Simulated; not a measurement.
# ZrB2/GaN/TaC: conductance for both polarities, part 2 of 6

Aim: does the conductance of ZrB2/GaN/TaC change when the barrier's polarity is reversed? The lower electrode is ZrB2 AlB2(0001), the upper one TaC rock salt(111); the barrier is GaN zinc blende(111) (whole bilayers). In the first transport cell, after relaxation, the nearest pair of electrode and barrier is Zr–N at 2.52 Å, at a slant, at the lower face and C–Ga at 2.50 Å, at a slant, at the upper one. All share a net of side 3.217 Å, which strains the lower electrode by +1.2 %, the upper one by +1.6 % and the barrier by +0.0 %, against typed lattice constants near PBE's. The first steps treat the bulk electrodes alone.

PBE DFT, plane waves, PAW files (the session's first sound run).

So far: The starting structure; Layer spacing of the electrode, 3 atoms, electrode ZrB2 AlB2(0001); Layer spacing of the electrode, 6 atoms, electrode TaC rock salt(111).

## (4) Relaxation, box 36.4 Å, polarity N face on the lower electrode

System of this step: ZrB2/GaN/TaC. The cell holds 18 atoms: 4 B, 2 Zr, 4 N, 4 Ga, 2 C and 2 Ta. Its edges and angles: a = 3.217 Å, b = 3.217 Å, c = 36.446 Å, α = 90.0°, β = 90.0°, γ = 120.0°. Vacuum lies along c.

Tunnelling depends exponentially on distance, so the interfaces are relaxed first. A short slab in vacuum serves: only the barrier and the layers next to it are taken over, and later cells can add or drop layers in the barrier's middle. The dipole correction removes the field that unlike faces would set up across the vacuum.

File input.yaml:

```yaml
crystal:
  lattice:
    - [3.217, 0.0, 0.0]
    - [-1.6085, 2.786003724, 0.0]
    - [0.0, 0.0, 36.4457810346]
  atoms:
    - { symbol: B, position: [0.33333333, 0.66666667, 0.2195041449] }
    - { symbol: B, position: [0.66666667, 0.33333333, 0.2195041449] }
    - { symbol: Zr, position: [0.0, 0.0, 0.2678099621] }
    - { symbol: B, position: [0.33333333, 0.66666667, 0.3161157794] }
    - { symbol: B, position: [0.66666667, 0.33333333, 0.3161157794] }
    - { symbol: Zr, position: [0.0, 0.0, 0.3644215967] }
    - { symbol: "N", position: [0.33333333, 0.66666667, 0.4107455828] }
    - { symbol: Ga, position: [0.66666667, 0.33333333, 0.4287664319] }
    - { symbol: "N", position: [0.66666667, 0.33333333, 0.4828289792] }
    - { symbol: Ga, position: [0.0, 0.0, 0.5008498283] }
    - { symbol: "N", position: [0.0, 0.0, 0.5549123756] }
    - { symbol: Ga, position: [0.33333333, 0.66666667, 0.5729332247] }
    - { symbol: "N", position: [0.33333333, 0.66666667, 0.626995772] }
    - { symbol: Ga, position: [0.66666667, 0.33333333, 0.6450166211] }
    - { symbol: C, position: [0.0, 0.0, 0.675198441] }
    - { symbol: Ta, position: [0.33333333, 0.66666667, 0.710297579] }
    - { symbol: C, position: [0.66666667, 0.33333333, 0.7453967171] }
    - { symbol: Ta, position: [0.0, 0.0, 0.7804958551] }
kpoints:
  mp_grid: { grid: [8, 8, 1] }
scf:
  occupations: { method: fermi_dirac, width: 0.1 }
  max_iter: 150
hamiltonian:
  xc: pbe
efield:
  axis: 3
  dipole_correction: true
relax:
  f_tol: 0.04
  max_steps: 90
output:
  forces: true
```

Launch:

```
$ dft run input.yaml --threads 4 --pin off --max-ram 12288MiB --backend cpu --events-out ev --progress --plain --runs-dir out
```

Numbers of over 12 decimals in the logs are rounded to 6 here.

Output:

```text
[...]
Crystal: 18 atoms, lattice volume = 326.648 Å³
Basis set: ecut = 420 eV, 6493 PW (Γ), exchange–correlation on 48×48×500 points (8 copies of the dense FFT grid, shifted against one another)
Bands: 89, of which v1, the nominal top of the filled ones, is band 71 counted from 1 (70 counted from 0)
Symmetry: 6 space group operations
[...]
k-points: 10 of 64 (time reversal used)
[...]
SCF iter   1: F=—  HF=-46029.655274 eV  |F-HF|=—  |Δ(HF+E_count)|=         —  Δρ=1.25e-2  dr2=5.21e1  ethr=1.77e-3  p=-0.016 e·Å  D=-8.92e-3 V/Å  ΔV_dip=0.33 eV  dr2_dipole=6.71e1  V_vac-E_F(+/−)=5.46/5.14 eV  ⟨swp⟩=7.9  Hψ=4129  notcnv=0  defer=13
efield: sawtooth ramp at fractional position 0.9500 (placed from the atoms, in the widest stretch of the axis that holds none; the zero of the levels goes with the place), width 0.1000; the density the first Hamiltonian is built on has a dipole p = -0.016 e·Å; the dipole correction subtracts the counter field D = -8.92e-3 V/Å, which shifts the + side's vacuum level by +0.33 eV against the − side's; the planar-averaged density in the ramp window peaks in size at 1.3e-4 e/Å³
[...]
SCF iter   2: F=—  HF=-46034.154700 eV  |F-HF|=—  |Δ(HF+E_count)|=    4.50e0  Δρ=4.08e-2  dr2=3.62e2  ethr=1.77e-3  p=0.241 e·Å  D=1.34e-1 V/Å  ΔV_dip=-4.87 eV  dr2_dipole=3.94e2  V_vac-E_F(+/−)=3.99/8.86 eV  ⟨swp⟩=4.0  Hψ=1527  notcnv=0  defer=31  recentre
[...]
SCF iter  11: F=-46028.939824 eV  HF=-46028.939839 eV  |F-HF|=1.49e-5  |Δ(HF+E_count)|=   1.02e-5  Δρ=3.33e-5  dr2=1.21e-5  ethr=2.82e-8  p=0.067 e·Å  D=3.71e-2 V/Å  ΔV_dip=-1.35 eV  dr2_dipole=4.44e-6  V_vac-E_F(+/−)=4.81/6.16 eV  ⟨swp⟩=3.4  Hψ=3512  notcnv=0
SCF 1 converged in 11 iterations: F = -46028.939824 eV  dr2 = 1.21e-5
[...]
relax step   1: F+E_penalty+E_count = -46028.93982370 eV  Δ(F+E_penalty+E_count) = +0.000e0 eV  max|allowed force component| = 4.427e0 eV/Å  Δτ_max = 0.0000 Å  (11 SCF iters, dr2 threshold 4.00e-5 eV, accepted)
[...]
SCF iter   1: F=—  HF=-46030.274107 eV  |F-HF|=—  |Δ(HF+E_count)|=         —  Δρ=1.22e-2  dr2=6.22e0  ethr=3.10e-3  p=0.067 e·Å  D=3.71e-2 V/Å  ΔV_dip=-1.35 eV  dr2_dipole=6.33e0  V_vac-E_F(+/−)=4.89/6.24 eV  ⟨swp⟩=4.2  Hψ=2119  notcnv=0  defer=27
efield: sawtooth ramp at fractional position 0.9500 (handed on by an earlier solve), width 0.1000; the density the first Hamiltonian is built on has a dipole p = 0.067 e·Å; the dipole correction subtracts the counter field D = 3.71e-2 V/Å, which shifts the + side's vacuum level by -1.35 eV against the − side's; the planar-averaged density in the ramp window peaks in size at 1.0e-5 e/Å³
[...]
SCF iter   2: F=—  HF=-46030.107914 eV  |F-HF|=—  |Δ(HF+E_count)|=   1.66e-1  Δρ=6.83e-3  dr2=2.30e-1  ethr=3.10e-3  p=0.068 e·Å  D=3.76e-2 V/Å  ΔV_dip=-1.37 eV  dr2_dipole=8.78e-3  V_vac-E_F(+/−)=4.73/6.10 eV  ⟨swp⟩=2.0  Hψ=1268  notcnv=0  defer=29
[...]
SCF iter   9: F=-46030.065983 eV  HF=-46030.066015 eV  |F-HF|=3.17e-5  |Δ(HF+E_count)|=   4.25e-6  Δρ=4.30e-5  dr2=2.49e-5  ethr=7.04e-8  p=0.063 e·Å  D=3.50e-2 V/Å  ΔV_dip=-1.28 eV  dr2_dipole=9.40e-6  V_vac-E_F(+/−)=4.78/6.06 eV  ⟨swp⟩=3.3  Hψ=3518  notcnv=0
SCF 2 converged in 9 iterations: F = -46030.065983 eV  dr2 = 2.49e-5
relax step   2: F+E_penalty+E_count = -46030.06598341 eV  Δ(F+E_penalty+E_count) = -1.126e0 eV  max|allowed force component| = 1.885e0 eV/Å  Δτ_max = 0.1947 Å  (9 SCF iters, dr2 threshold 1.00e-4 eV, accepted)
[...]
SCF iter   1: F=—  HF=-46030.764595 eV  |F-HF|=—  |Δ(HF+E_count)|=         —  Δρ=1.39e-2  dr2=2.74e0  ethr=1.92e-3  p=0.063 e·Å  D=3.50e-2 V/Å  ΔV_dip=-1.28 eV  dr2_dipole=4.82e-1  V_vac-E_F(+/−)=4.79/6.07 eV  ⟨swp⟩=1.1  Hψ=3466  notcnv=0  defer=17
efield: sawtooth ramp at fractional position 0.9524 (placed anew in the vacuum of the place that an earlier solve handed on: the zero of the levels moves with the ramp), width 0.1000; the density the first Hamiltonian is built on has a dipole p = 0.063 e·Å; the dipole correction subtracts the counter field D = 3.50e-2 V/Å, which shifts the + side's vacuum level by -1.28 eV against the − side's; the planar-averaged density in the ramp window peaks in size at 6.9e-6 e/Å³
[...]
SCF iter   2: F=—  HF=-46030.584267 eV  |F-HF|=—  |Δ(HF+E_count)|=   1.80e-1  Δρ=6.77e-3  dr2=3.10e-1  ethr=1.92e-3  p=0.057 e·Å  D=3.14e-2 V/Å  ΔV_dip=-1.15 eV  dr2_dipole=1.66e-1  V_vac-E_F(+/−)=4.86/6.01 eV  ⟨swp⟩=2.2  Hψ=1305  notcnv=0  defer=17
[...]
SCF iter   8: F=-46030.539470 eV  HF=-46030.539507 eV  |F-HF|=3.70e-5  |Δ(HF+E_count)|=   1.96e-5  Δρ=5.17e-5  dr2=2.28e-5  ethr=7.04e-8  p=0.057 e·Å  D=3.17e-2 V/Å  ΔV_dip=-1.15 eV  dr2_dipole=2.02e-5  V_vac-E_F(+/−)=4.83/5.99 eV  ⟨swp⟩=3.3  Hψ=3507  notcnv=0
SCF 3 converged in 8 iterations: F = -46030.539470 eV  dr2 = 2.28e-5
relax step   3: F+E_penalty+E_count = -46030.53947015 eV  Δ(F+E_penalty+E_count) = -4.735e-1 eV  max|allowed force component| = 7.405e-1 eV/Å  Δτ_max = 0.1948 Å  (8 SCF iters, dr2 threshold 1.00e-4 eV, accepted)
[...]
relax step   4: F+E_penalty+E_count = -46030.66826509 eV  Δ(F+E_penalty+E_count) = -1.288e-1 eV  max|allowed force component| = 6.414e-1 eV/Å  Δτ_max = 0.2000 Å  (8 SCF iters, dr2 threshold 8.46e-5 eV, accepted)
[...]
relax step   5: F+E_penalty+E_count = -46030.69348770 eV  Δ(F+E_penalty+E_count) = -2.522e-2 eV  max|allowed force component| = 2.180e-1 eV/Å  Δτ_max = 0.0521 Å  (6 SCF iters, dr2 threshold 6.35e-5 eV, accepted)
[...]
relax step   6: F+E_penalty+E_count = -46030.70230081 eV  Δ(F+E_penalty+E_count) = -8.813e-3 eV  max|allowed force component| = 1.029e-1 eV/Å  Δτ_max = 0.0416 Å  (7 SCF iters, dr2 threshold 5.49e-6 eV, accepted)
[...]
relax step   7: F+E_penalty+E_count = -46030.70233332 eV  Δ(F+E_penalty+E_count) = -3.251e-5 eV  max|allowed force component| = 1.417e-1 eV/Å  Δτ_max = 0.0123 Å  (8 SCF iters, accepted)
[...]
relax step   8: F+E_penalty+E_count = -46030.70319945 eV  Δ(F+E_penalty+E_count) = -8.661e-4 eV  max|allowed force component| = 2.717e-2 eV/Å  Δτ_max = 0.0053 Å  (6 SCF iters, dr2 threshold 4.47e-6 eV, accepted)
[...]
SCF iter   4: F=-46030.703201 eV  HF=-46030.703201 eV  |F-HF|=1.04e-8  |Δ(HF+E_count)|=   2.51e-8  Δρ=8.86e-7  dr2=1.07e-8  ethr=7.04e-11  p=0.057 e·Å  D=3.16e-2 V/Å  ΔV_dip=-1.15 eV  dr2_dipole=6.06e-9  V_vac-E_F(+/−)=4.85/6.00 eV  ⟨swp⟩=5.2  Hψ=3318  notcnv=0
[...]
SCF 9 converged in 4 iterations: F = -46030.703201 eV  dr2 = 1.07e-8
relax step   9: F+E_penalty+E_count = -46030.70320061 eV  Δ(F+E_penalty+E_count) = -1.165e-6 eV  max|allowed force component| = 2.708e-2 eV/Å  Δτ_max = 0.0000 Å  (4 SCF iters, accepted)
SCF converged after 4 iterations
Free energy (F): -46030.703201 eV
[...]
Internal energy: -46030.455619 eV  (E = F + TS)
E sigma→0 (E₀):  -46030.579410 eV
Entropy (-TS):   -0.247582 eV (-13.755 meV/atom)
Fermi energy:    6.655046 eV
Dipole field:    D = 0.031676 V/Å  (p = 0.057181 e·Å, saw-weighted, corrected)
Work function:   Φ+ = 4.8514 eV   Φ− = 6.0060 eV
Levels:          The Fermi level and band energies are counted from a zero that moves with the ramp; work functions are not
Vacuum region:   at the solve's end the planar-averaged density reaches 2.62e-5 e/Å³ inside the ramp window [0.9249, 0.0798] (bound 1e-5 e/Å³); by the running means of the window's planes the mean density over a ramp is at most 1.73e-5 e/Å³, which is held to the bound (the quickstart, § The vacuum guard, A window that rings)
[...]
--- Forces (eV/Å), atoms counted from 1 ---
  atom   1  B      0.00000000    -0.00000000     0.00249227
  atom   2  B      0.00000000     0.00000000    -0.00174308
  atom   3  Zr     0.00000000    -0.00000000     0.00270463
  atom   4  B      0.00000000    -0.00000000    -0.00533497
  atom   5  B     -0.00000000     0.00000000    -0.01029634
  atom   6  Zr     0.00000000    -0.00000000     0.00558545
  atom   7  N      0.00000000    -0.00000000     0.02707742
  atom   8  Ga     0.00000000     0.00000000    -0.00500199
  atom   9  N      0.00000000    -0.00000000    -0.02064524
  atom  10  Ga     0.00000000     0.00000000     0.01838055
  atom  11  N      0.00000000    -0.00000000    -0.01807261
  atom  12  Ga     0.00000000     0.00000000     0.01629275
  atom  13  N      0.00000000    -0.00000000    -0.01085606
  atom  14  Ga     0.00000000     0.00000000    -0.00454315
  atom  15  C      0.00000000     0.00000000    -0.00184858
  atom  16  Ta     0.00000000     0.00000000     0.00439520
  atom  17  C      0.00000000    -0.00000000     0.00489431
  atom  18  Ta     0.00000000     0.00000000    -0.00350688
  max |Σ_I F_I| component: 2.63e-5 eV/Å
--- Relaxed structure (9 steps of the walk, 9 accepted, 0 SCFs on fresh bases) ---
  F+E_penalty+E_count = -46030.70320061 eV   max|allowed force component| = 2.708e-2 eV/Å
  atoms:
    - { symbol: B, position: [0.333333, 0.666667, 0.217026] }
    - { symbol: B, position: [0.666667, 0.333333, 0.217113] }
    - { symbol: Zr, position: [-8.182936552326547e-18, 0, 0.262176] }
    - { symbol: B, position: [0.333333, 0.666667, 0.310896] }
    - { symbol: B, position: [0.666667, 0.333333, 0.311107] }
    - { symbol: Zr, position: [-1.013801154261315e-17, 0, 0.357441] }
    - { symbol: N, position: [0.333333, 0.666667, 0.404204] }
    - { symbol: Ga, position: [0.666667, 0.333333, 0.426473] }
    - { symbol: N, position: [0.666667, 0.333333, 0.479038] }
    - { symbol: Ga, position: [-3.008700634510132e-18, 0, 0.498778] }
    - { symbol: N, position: [-5.1854575617325834e-18, 0, 0.551342] }
    - { symbol: Ga, position: [0.333333, 0.666667, 0.571169] }
    - { symbol: N, position: [0.333333, 0.666667, 0.623790] }
    - { symbol: Ga, position: [0.666667, 0.333333, 0.645172] }
    - { symbol: C, position: [2.304904210689889e-17, 0, 0.691068] }
    - { symbol: Ta, position: [0.333333, 0.666667, 0.720804] }
    - { symbol: C, position: [0.666667, 0.333333, 0.760227] }
    - { symbol: Ta, position: [1.3923654168728433e-17, 0, 0.790083] }
```

It took 52 s on 4 threads of Arm Neoverse V2, shared host; peak memory 1.1 GiB; 3.4 min of CPU time.

Step by step:

```csv
step,energy less that of the first step (eV),largest force component (eV/Å)
1,0.0000,4.4274
2,-1.1262,1.8853
3,-1.5996,0.7405
4,-1.7284,0.6414
5,-1.7537,0.2180
6,-1.7625,0.1029
7,-1.7625,0.1417
8,-1.7634,0.0272
9,-1.7634,0.0271
```

Forces are held to the 6 operations that the run works with; a distortion that breaks them can't arise in this run.

The atoms that moved most (Å):

```csv
atom,dx,dy,dz,length
C15,0.000,0.000,0.578,0.578
C17,0.000,0.000,0.541,0.541
Ta16,0.000,0.000,0.383,0.383
Ta18,0.000,0.000,0.349,0.349
Zr6,0.000,0.000,-0.254,0.254
N7,0.000,0.000,-0.238,0.238
Zr3,0.000,0.000,-0.205,0.205
B4,0.000,0.000,-0.190,0.190
```

Numbers from this step:

```
free energy  : -46030.7032 eV
Fermi energy : 6.655 eV
```

The largest force component on a free atom ends at 0.027 eV/Å. At one or more of this run's solves the program warned of density in the dipole ramp over its bound, where dipole, forces and levels can be off.

(Continued in part 3 of 6.)

[Logs are printed without paths, hosts, clocks, repeated set-up lines and the standing remarks that a program may print on its own settings, such as how far it seeks lower states.]

[Hosts, paths, dates, database ids (printed as entryN), source tags and the programs' standing remarks are cut or masked in the printed files.]
